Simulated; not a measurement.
# How fast states decay through SrBeI4, part 2 of 3

A new crystal, SrBeI4: structure, gap and complex bands. It is built by putting Be for Ba in the BaSrI4 structure of space group R-3m, with the volume rescaled by atomic radii. The parent structure comes from the Materials Project.

LDA DFT, plane waves, PAW files (the session's first sound run).

So far, gap on path (eV): step 3 (band edges) 1.75.

The structure was built from a prototype and need not be the compound's stable phase.

## Step 4: Decaying states in the gap

This step: LDA DFT, plane waves, PAW files; complex bands by layer matching along the plane's normal.

The same crystal is laid in a cell whose first two vectors span the (001) plane (indices of the standard conventional cell, whose axes can be ordered otherwise than in the bulk input). At fixed energy and wavevector in the plane the solver finds all kz, real and complex. A few wavevectors are listed, (0, 0), (-0.3333, 0.3333) and (0.5, 0) in units of the plane's reciprocal vectors; the slowest state needn't be among them.

The input, input.yaml:

```yaml
crystal:
  lattice:
    - [6.11480953, 0.0, 0.0]
    - [3.057404765, 5.295580392, 0.0]
    - [3.057404765, 1.765193464, 6.044593282]
  atoms:
    - { symbol: Be, position: [0.0, 0.0, 0.0] }
    - { symbol: Sr, position: [0.5, 0.5, 0.5] }
    - { symbol: I, position: [0.3275191991, 0.3275191991, 0.0174424027] }
    - { symbol: I, position: [0.1246082902, 0.1246082902, 0.6261751294] }
    - { symbol: I, position: [0.8753917098, 0.8753917098, 0.3738248706] }
    - { symbol: I, position: [0.6724808009, 0.6724808009, 0.9825575973] }
kpoints:
  mp_grid: { grid: [6, 6, 6] }
scf:
  occupations: { method: fixed }
hamiltonian:
  xc: lda
output:
  eigenvalues: true
  transmission:
    leads: [[0, 0]]
    kpoints: [[0.0, 0.0], [-0.3333, 0.3333], [0.5, 0.0]]
    e_range: [-1.0, 2.75]
    de: 0.06
```

Launch:

```sh
$ dft run input.yaml --threads 2 --pin off --max-ram 4096MiB --backend cpu --events-out ev --progress --plain --runs-dir out
```

Numbers of over 12 decimals in the logs are rounded to 6 here.

The program printed:

```text
[...]
Crystal: 6 atoms, lattice volume = 195.733 Å³
Basis set: ecut = 420 eV, 3861 PW (Γ)
Bands: 48, of which v1, the nominal top of the filled ones, is band 40 counted from 1 (39 counted from 0)
Symmetry: 12 space group operations
[...]
k-points: 32 of 216
[...]
SCF iter   1: F=—  HF=-32960.633223 eV  |F-HF|=—  |Δ(HF+E_count)|=         —  Δρ=4.42e-3  dr2=1.97e-2  ethr=1.77e-3  ⟨swp⟩=7.0  Hψ=6205  notcnv=0  defer=159
[...]
SCF iter   6: F=-32960.630076 eV  HF=-32960.630076 eV  |F-HF|=9.04e-9  |Δ(HF+E_count)|=   2.87e-8  Δρ=5.41e-6  dr2=7.09e-8  ethr=1.25e-10  ⟨swp⟩=16.4  Hψ=8249  notcnv=0
SCF 1 converged in 6 iterations: F = -32960.630076 eV  dr2 = 7.09e-8
[...]
transmission: 10 of 30 steps passed
transmission: 20 of 30 steps passed
transmission: 30 of 30 steps passed
SCF converged after 6 iterations
Free energy (F): -32960.630076 eV
[...]
Internal energy: -32960.630076 eV  (E = F + TS)
E sigma→0 (E₀):  -32960.630076 eV
Fermi energy:    7.406136 eV
[...]
--- Band table (eV; the first three rows and the last of 32) ---
  k-point 0: bands = [... 36 lower, 5.2640, 5.3210, 6.4823, 6.4823, 9.1603, 10.5136, 10.5136, 10.7817, ... 4 higher]
  k-point 1: bands = [... 36 lower, 4.8982, 5.5450, 6.4743, 6.4743, 9.4954, 10.2409, 10.2409, 10.4342, ... 4 higher]
  k-point 2: bands = [... 36 lower, 4.4816, 5.8217, 6.4051, 6.4051, 9.5984, 9.8230, 9.8230, 10.1268, ... 4 higher]
  k-point 31: bands = [... 36 lower, 5.5443, 5.6374, 5.7947, 7.4059, 9.7385, 9.7679, 9.9589, 10.3766, ... 4 higher]
--- Transmission ---
  basis      : 283 plane waves across, 10 finite elements along
  points     : 3, as listed
  energies   : 63 from -1.000000 to 2.720000 eV about the Fermi level, 0.060000 eV apart; the leads are filled to 0.877059 eV, and channels, transmission and decay are at 0.860000 eV
  crystal 0  : I4Be1Sr1, at the sites [0, 0], period 6.0446 Å: whole cells are its period
    offset         : up to 0.0000 Å between an atom of the period and one for which it stands
    channels       : 0.000000e0 a spin
    conductance    : none, the energies end too early or step too widely for 300 K: set another output.transmission.e_range or a lower de, or, where they end at an eighth of basis.ecutwfc, a higher one
    slowest decay  : 0.2033 /Å at (0.0000, 0.0000)
```

It took 45 s on 2 threads of AMD EPYC 9R45, shared host; peak memory 1.1 GiB; 69 s of CPU time.

This step gave:

```
level to which the leads are filled                       : 0.8771 eV from the Fermi level
decay constant at the filling level, zone centre          : 0.2033 Å⁻¹
decay constant at the filling level, slowest listed point : 0.2033 Å⁻¹
```

K parallel (0, 0); values up to 1.5 1/Å, a degenerate pair printed once or twice; energies at which all values exceed this have no row. The Im kz of the slowest decaying states by energy, zero at the highest filled level on the SCF mesh:

| energy (eV) | decay 1 (Å⁻¹) | decay 2 (Å⁻¹) | decay 3 (Å⁻¹) | decay 4 (Å⁻¹) |
| --- | --- | --- | --- | --- |
| -1.0000 | 0.210 | 0.222 | 0.291 | 0.768 |
| -0.7600 | 0.228 | 0.231 | 0.273 | 0.751 |
| -0.5200 | 0.236 | 0.239 | 0.332 | 0.733 |
| -0.2200 | 0.239 | 0.246 | 0.365 | 0.707 |
| 0.0200 | 0.237 | 0.248 | 0.379 | 0.684 |
| 0.2600 | 0.232 | 0.247 | 0.386 | 0.658 |
| 0.5000 | 0.224 | 0.244 | 0.388 | 0.630 |
| 0.7400 | 0.211 | 0.237 | 0.386 | 0.598 |
| 0.9800 | 0.194 | 0.228 | 0.380 | 0.562 |
| 1.2200 | 0.170 | 0.215 | 0.372 | 0.521 |
| 1.5200 | 0.120 | 0.193 | 0.359 | 0.455 |
| 1.7600 | 0.167 | 0.349 | 0.381 | 1.02 |
| 2.0000 | 0.123 | 0.267 | 0.345 | 0.967 |
| 2.2400 | 0.0933 | 0.108 | 0.332 | 0.908 |
| 2.4800 | 0.0574 | 0.164 | 0.302 | 0.843 |

K parallel (-0.3333, 0.3333); values up to 1.5 1/Å, a degenerate pair printed once or twice; energies at which all values exceed this have no row. Table of Im kz of the slowest decaying states by energy, zero at the highest filled level on the SCF mesh:

| energy (eV) | decay 1 (Å⁻¹) | decay 2 (Å⁻¹) | decay 3 (Å⁻¹) | decay 4 (Å⁻¹) |
| --- | --- | --- | --- | --- |
| -1.00 | 0.246 | 0.246 | 0.420 | 0.420 |
| -0.82 | 0.256 | 0.256 | 0.422 | 0.422 |
| -0.64 | 0.263 | 0.263 | 0.427 | 0.427 |
| -0.46 | 0.267 | 0.267 | 0.433 | 0.433 |
| -0.28 | 0.270 | 0.270 | 0.437 | 0.482 |
| -0.04 | 0.271 | 0.271 | 0.358 | 0.358 |
| 0.02 | 0.266 | 0.266 | 0.321 | 0.321 |
| 0.14 | 0.268 | 0.268 | 0.415 | 0.415 |
| 0.32 | 0.265 | 0.265 | 0.445 | 0.445 |
| 0.50 | 0.261 | 0.261 | 0.448 | 0.448 |
| 0.68 | 0.255 | 0.255 | 0.446 | 0.446 |
| 0.86 | 0.247 | 0.247 | 0.440 | 0.440 |
| 1.04 | 0.238 | 0.238 | 0.431 | 0.431 |
| 1.22 | 0.226 | 0.226 | 0.420 | 0.420 |
| 1.40 | 0.211 | 0.211 | 0.406 | 0.406 |
| 1.58 | 0.192 | 0.192 | 0.388 | 0.388 |
| 1.76 | 0.168 | 0.168 | 0.367 | 0.367 |
| 2.00 | 0.117 | 0.117 | 0.330 | 0.330 |
| 2.18 | 0.232 | 0.233 | 0.349 | 0.349 |
| 2.36 | 0.0124 | 0.0129 | 0.0681 | 0.0684 |
| 2.54 | 0.0413 | 0.0415 | 0.337 | 0.337 |
| 2.72 | 0.113 | 0.113 | 0.113 | 0.305 |

K parallel (0.5, 0); values up to 1.5 1/Å, a degenerate pair printed once or twice; energies at which all values exceed this have no row. Im kz of the slowest decaying states against energy, zero at the highest filled level on the SCF mesh:

| energy (eV) | decay 1 (Å⁻¹) | decay 2 (Å⁻¹) | decay 3 (Å⁻¹) | decay 4 (Å⁻¹) |
| --- | --- | --- | --- | --- |
| -1.00 | 0.217 | 0.253 | 0.267 | 0.450 |
| -0.82 | 0.238 | 0.279 | 0.339 | 0.429 |
| -0.64 | 0.247 | 0.285 | 0.389 | 0.398 |
| -0.46 | 0.132 | 0.251 | 0.289 | 0.402 |
| -0.28 | 0.252 | 0.291 | 0.294 | 0.426 |
| -0.04 | 0.250 | 0.292 | 0.415 | 0.417 |
| 0.02 | 0.249 | 0.291 | 0.411 | 0.430 |
| 0.14 | 0.247 | 0.290 | 0.401 | 0.427 |
| 0.32 | 0.242 | 0.288 | 0.386 | 0.420 |
| 0.50 | 0.235 | 0.284 | 0.370 | 0.410 |
| 0.68 | 0.226 | 0.279 | 0.352 | 0.398 |
| 0.86 | 0.216 | 0.273 | 0.332 | 0.383 |
| 1.04 | 0.202 | 0.266 | 0.310 | 0.366 |
| 1.22 | 0.185 | 0.257 | 0.283 | 0.346 |
| 1.40 | 0.163 | 0.246 | 0.250 | 0.313 |
| 1.58 | 0.131 | 0.207 | 0.233 | 0.281 |
| 1.76 | 0.0770 | 0.142 | 0.219 | 0.246 |
| 2.00 | 0.188 | 0.197 | 0.212 | 0.379 |
| 2.18 | 0.126 | 0.179 | 0.352 | 0.427 |
| 2.36 | 0.0453 | 0.160 | 0.319 | 0.400 |
| 2.54 | 0.164 | 0.274 | 0.363 | 0.529 |
| 2.72 | 0.0308 | 0.0719 | 0.168 | 0.220 |

At the listed wavevectors the last open channel is at -0.40 eV and the next at +1.76 eV on the grid, wider than the gap, since narrow bands can fall between grid energies. At +0.86 eV, the grid energy nearest the filling level (the middle of the gap on the SCF mesh), the slowest state at the listed wavevectors decays with κ = 0.203 Å⁻¹, its amplitude falling by e over 4.9 Å. Through 1 nm of this crystal that state's transmission falls by exp(−2 × 0.203 Å⁻¹ × 10 Å) = 0.017.

## Step 5: Decay over the two-dimensional zone

The listed points could miss the slowest state, so one energy near mid-gap is solved on a mesh of 8×8.

input.yaml: that of step 4 with these lines changed.

```diff
@@ -20,6 +20,2 @@
   eigenvalues: true
-  transmission:
-    leads: [[0, 0]]
-    kpoints: [[0.0, 0.0], [-0.3333, 0.3333], [0.5, 0.0]]
-    e_range: [-1.0, 2.75]
-    de: 0.06
+  transmission: { leads: [[0, 0]], kmesh: [8, 8], e_range: [0.88, 0.89], de: 0.05 }
```

The program printed:

```text
[...]
Crystal: 6 atoms, lattice volume = 195.733 Å³
Basis set: ecut = 420 eV, 3861 PW (Γ)
Bands: 48, of which v1, the nominal top of the filled ones, is band 40 counted from 1 (39 counted from 0)
Symmetry: 12 space group operations
[...]
k-points: 32 of 216
[...]
SCF iter   1: F=—  HF=-32960.633223 eV  |F-HF|=—  |Δ(HF+E_count)|=         —  Δρ=4.42e-3  dr2=1.97e-2  ethr=1.77e-3  ⟨swp⟩=7.0  Hψ=6205  notcnv=0  defer=159
[...]
SCF iter   6: F=-32960.630076 eV  HF=-32960.630076 eV  |F-HF|=9.04e-9  |Δ(HF+E_count)|=   2.87e-8  Δρ=5.41e-6  dr2=7.09e-8  ethr=1.25e-10  ⟨swp⟩=16.4  Hψ=8249  notcnv=0
SCF 1 converged in 6 iterations: F = -32960.630076 eV  dr2 = 7.09e-8
[...]
transmission: 20 of 100 steps passed
transmission: 40 of 100 steps passed
[...]
transmission: 100 of 100 steps passed
SCF converged after 6 iterations
Free energy (F): -32960.630076 eV
[...]
Internal energy: -32960.630076 eV  (E = F + TS)
E sigma→0 (E₀):  -32960.630076 eV
Fermi energy:    7.406136 eV
[...]
--- Band table (eV; the first three rows and the last of 32) ---
  k-point 0: bands = [... 36 lower, 5.2640, 5.3210, 6.4823, 6.4823, 9.1603, 10.5136, 10.5136, 10.7817, ... 4 higher]
  k-point 1: bands = [... 36 lower, 4.8982, 5.5450, 6.4743, 6.4743, 9.4954, 10.2409, 10.2409, 10.4342, ... 4 higher]
  k-point 2: bands = [... 36 lower, 4.4816, 5.8217, 6.4051, 6.4051, 9.5984, 9.8230, 9.8230, 10.1268, ... 4 higher]
  k-point 31: bands = [... 36 lower, 5.5443, 5.6374, 5.7947, 7.4059, 9.7385, 9.7679, 9.9589, 10.3766, ... 4 higher]
--- Transmission ---
  basis      : 283 plane waves across, 10 finite elements along
  points     : 10, standing for a mesh of 8 x 8
  energies   : 1 from 0.880000 to 0.880000 eV about the Fermi level; the leads are filled to 0.877059 eV, and channels, transmission and decay are at 0.880000 eV
  crystal 0  : I4Be1Sr1, at the sites [0, 0], period 6.0446 Å: whole cells are its period
[...]
channels       : 0.000000e0 a spin
    conductance    : none, crystal 0 has no channel at the energies, or these end too early or step too widely for 300 K: set another output.transmission.e_range or a lower de, or, where they end at an eighth of basis.ecutwfc, a higher one
    slowest decay  : 0.2019 /Å at (0.0000, 0.0000)
```

The job ended after 10 s (2 threads; peak memory 1.1 GiB; 21 s of CPU time).

This step gave:

| Item | Value |
| --- | --- |
| least decay constant on the mesh | 0.2019 Å⁻¹ |

Slowest decay constant (1/Å; 0 where a channel is open) over k1 and k2. At 0.8800 eV from the Fermi level.

Ten even steps from '_' (0.202) to '@' (0.244):
```
++####++**%%%%**
@@##@@%%%%%%%%%%
++++%%%%####%%%%
::**%%##__##%%**
++%%%%####%%%%++
@@%%%%%%%%%%@@##
++**%%%%**++####
::++@@++::++@@++
```
Columns: k1 (b1) from -0.5 to 0.375; rows upwards: k2 (b2) from -0.5 to 0.375.

The least value on the mesh is 0.202 Å⁻¹ at +0.88 eV. At that energy the listed points give about 0.202 Å⁻¹ by interpolation, so the mesh holds no clearly slower state.

## Step 6: Band edges at another level, cutoff 500 eV

This step: r2SCAN DFT, plane waves, PAW files.

The edges again with r2SCAN, at the same atoms. Against that run the cutoff is 500 eV against 420.

The input, input.yaml:

```yaml
crystal:
  lattice:
    - [3.057404765, 1.7651934641, 6.0445932815]
    - [-3.057404765, 1.7651934641, 6.0445932815]
    - [0.0, -3.5303869282, 6.0445932815]
  atoms:
    - { symbol: Be, position: [0.0, 0.0, 0.0] }
    - { symbol: Sr, position: [0.5, 0.5, 0.5] }
    - { symbol: I, position: [0.6724808009, 0.6724808009, 0.6724808009] }
    - { symbol: I, position: [0.8753917098, 0.8753917098, 0.8753917098] }
    - { symbol: I, position: [0.1246082902, 0.1246082902, 0.1246082902] }
    - { symbol: I, position: [0.3275191991, 0.3275191991, 0.3275191991] }
kpoints:
  mp_grid: { grid: [6, 6, 6] }
  band_path: { path: [VBM, CBM], npoints: 30 }
scf:
  occupations: { method: fixed }
hamiltonian:
  xc: r2scan
output:
  eigenvalues: true
```

The program printed:

```text
[...]
Crystal: 6 atoms, lattice volume = 195.733 Å³
Basis set: ecut = 500 eV, 4943 PW (Γ), exchange–correlation on 216×216×216 points (64 copies of the dense FFT grid, shifted against one another)
Bands: 48, of which v1, the nominal top of the filled ones, is band 40 counted from 1 (39 counted from 0)
Symmetry: 12 space group operations
[...]
k-points: 32 of 216
[...]
SCF iter   1: F=—  HF=-33765.807057 eV  |F-HF|=—  |Δ(HF+E_count)|=         —  Δρ=3.88e-3  dr2=6.45e-2  dr2_τ=1.58e-2  ethr=1.77e-3  ⟨swp⟩=7.5  Hψ=6050  notcnv=0  defer=162
[...]
SCF iter   7: F=-33765.870426 eV  HF=-33765.870426 eV  |F-HF|=7.93e-9  |Δ(HF+E_count)|=   1.23e-7  Δρ=2.82e-6  dr2=1.71e-8  dr2_τ=8.70e-10  ethr=1.25e-10  ⟨swp⟩=16.7  Hψ=8145  notcnv=0
SCF 1 converged in 7 iterations: F = -33765.870426 eV  dr2 = 1.71e-8
[...]
SCF converged after 7 iterations
Free energy (F): -33765.870426 eV
[...]
Internal energy: -33765.870426 eV  (E = F + TS)
E sigma→0 (E₀):  -33765.870426 eV
Fermi energy:    7.518955 eV
[...]
--- Band table (eV; the first three rows and the last of 32) ---
  k-point 0: bands = [... 36 lower, 5.2755, 5.3943, 6.5880, 6.5880, 10.1636, 11.1411, 11.1411, 11.4333, ... 4 higher]
  k-point 1: bands = [... 36 lower, 5.2376, 5.3425, 6.3915, 6.7143, 10.5392, 10.7067, 11.0618, 11.1161, ... 4 higher]
  k-point 2: bands = [... 36 lower, 5.2239, 5.3794, 6.4690, 6.9858, 10.0034, 10.8795, 10.8971, 11.1197, ... 4 higher]
  k-point 31: bands = [... 36 lower, 4.6154, 5.8892, 6.4772, 6.4772, 10.1302, 10.2748, 10.2748, 11.0597, ... 4 higher]
```

Elapsed: 22 s, on 2 threads; peak memory 1.2 GiB.

Numbers from this step:

```
free energy         : -33765.8704 eV
Fermi energy        : 7.519 eV
gap on the k-mesh   : 2.387 eV
gap on path         : 2.386 eV, by band count; negative where bands overlap
direct gap on path  : 2.721 eV
edge places on path : 0, 1.102 1/A along the path
```

The electronic bands at the labelled points (eV, zero at the Fermi level (highest filled level under fixed occupations); v1 is the highest filled band, c1 the lowest empty one):

| point | v4 | v3 | v2 | v1 | c1 | c2 | c3 | c4 |
| --- | --- | --- | --- | --- | --- | --- | --- | --- |
| VBM | -1.89 | -1.77 | -1.69 | 0.00 | 2.72 | 2.98 | 3.06 | 3.55 |
| halfway | -2.39 | -2.09 | -1.12 | -0.78 | 3.01 | 3.13 | 3.48 | 3.55 |
| CBM | -2.26 | -1.98 | -1.07 | -0.45 | 2.39 | 3.04 | 3.32 | 3.52 |

The searched edges give 2.39 eV, as on the mesh.

Between step 3 and this run (r2SCAN and cutoff 500 eV) the value for the gap on path moves from 1.75 eV to 2.39 eV.

## Step 7: Complex bands at another level, cutoff 500 eV

This step: r2SCAN DFT, plane waves, PAW files; complex bands by layer matching along the plane's normal.

The complex bands at that level, over its own gap, at (0, 0) and (-0.3594, 0).

The input, input.yaml:

```yaml
crystal:
  lattice:
    - [6.11480953, 0.0, 0.0]
    - [3.057404765, 5.295580392, 0.0]
    - [3.057404765, 1.765193464, 6.044593282]
  atoms:
    - { symbol: Be, position: [0.0, 0.0, 0.0] }
    - { symbol: Sr, position: [0.5, 0.5, 0.5] }
    - { symbol: I, position: [0.3275191991, 0.3275191991, 0.0174424027] }
    - { symbol: I, position: [0.1246082902, 0.1246082902, 0.6261751294] }
    - { symbol: I, position: [0.8753917098, 0.8753917098, 0.3738248706] }
    - { symbol: I, position: [0.6724808009, 0.6724808009, 0.9825575973] }
kpoints:
  mp_grid: { grid: [6, 6, 6] }
scf:
  occupations: { method: fixed }
hamiltonian:
  xc: r2scan
output:
  eigenvalues: true
  transmission:
    leads: [[0, 0]]
    kpoints: [[0.0, 0.0], [-0.3594, 0.0]]
    e_range: [-1.0, 3.39]
    de: 0.07
```

The program printed:

```text
[...]
Crystal: 6 atoms, lattice volume = 195.733 Å³
Basis set: ecut = 500 eV, 4943 PW (Γ), exchange–correlation on 180×180×216 points (64 copies of the dense FFT grid, shifted against one another)
Bands: 48, of which v1, the nominal top of the filled ones, is band 40 counted from 1 (39 counted from 0)
Symmetry: 12 space group operations
[...]
k-points: 32 of 216
[...]
SCF iter   1: F=—  HF=-33765.806653 eV  |F-HF|=—  |Δ(HF+E_count)|=         —  Δρ=3.89e-3  dr2=6.50e-2  dr2_τ=1.57e-2  ethr=1.77e-3  ⟨swp⟩=7.4  Hψ=6003  notcnv=0  defer=163
[...]
SCF iter   7: F=-33765.870426 eV  HF=-33765.870426 eV  |F-HF|=6.20e-9  |Δ(HF+E_count)|=   1.06e-7  Δρ=2.64e-6  dr2=1.43e-8  dr2_τ=1.07e-9  ethr=1.25e-10  ⟨swp⟩=16.6  Hψ=8034  notcnv=0
SCF 1 converged in 7 iterations: F = -33765.870426 eV  dr2 = 1.43e-8
[...]
transmission: 11 of 22 steps passed
transmission: 22 of 22 steps passed
SCF converged after 7 iterations
Free energy (F): -33765.870426 eV
[...]
Internal energy: -33765.870426 eV  (E = F + TS)
E sigma→0 (E₀):  -33765.870426 eV
Fermi energy:    7.518948 eV
[...]
--- Band table (eV; the first three rows and the last of 32) ---
  k-point 0: bands = [... 36 lower, 5.2755, 5.3943, 6.5880, 6.5880, 10.1636, 11.1411, 11.1411, 11.4333, ... 4 higher]
  k-point 1: bands = [... 36 lower, 4.9433, 5.6067, 6.5829, 6.5829, 10.4113, 10.8737, 10.8737, 11.1509, ... 4 higher]
  k-point 2: bands = [... 36 lower, 4.4545, 5.8736, 6.5310, 6.5310, 10.1904, 10.4313, 10.4313, 11.0505, ... 4 higher]
  k-point 31: bands = [... 36 lower, 5.5784, 5.7267, 5.8388, 7.5188, 10.3730, 10.4335, 10.6429, 11.0636, ... 4 higher]
--- Transmission ---
  basis      : 349 plane waves across, 11 finite elements along
  points     : 2, as listed
[...]
crystal 0  : I4Be1Sr1, at the sites [0, 0], period 6.0446 Å: whole cells are its period
[...]
channels       : 0.000000e0 a spin
[...]
slowest decay  : 0.2502 /Å at (0.0000, 0.0000)
```

Run time: 50 s. Hardware: 2 threads; peak memory 1.7 GiB.

This step gave:

```yaml
level_to_which_the_leads_are_filled: 1.194 eV from the Fermi level
decay_constant_at_the_filling_level_zone_centre: 0.2502 Å⁻¹
decay_constant_at_the_filling_level_slowest_listed_point: 0.2502 Å⁻¹
```

(Continued in part 3 of 3.)

[Logs are printed without paths, hosts, clocks, repeated set-up lines and the standing remarks that a program may print on its own settings, such as how far it seeks lower states.]

[Hosts, paths, dates, database ids (printed as entryN), source tags and the programs' standing remarks are cut or masked in the printed files.]

[New means built here by substitution; the compound itself may be known and measured.]
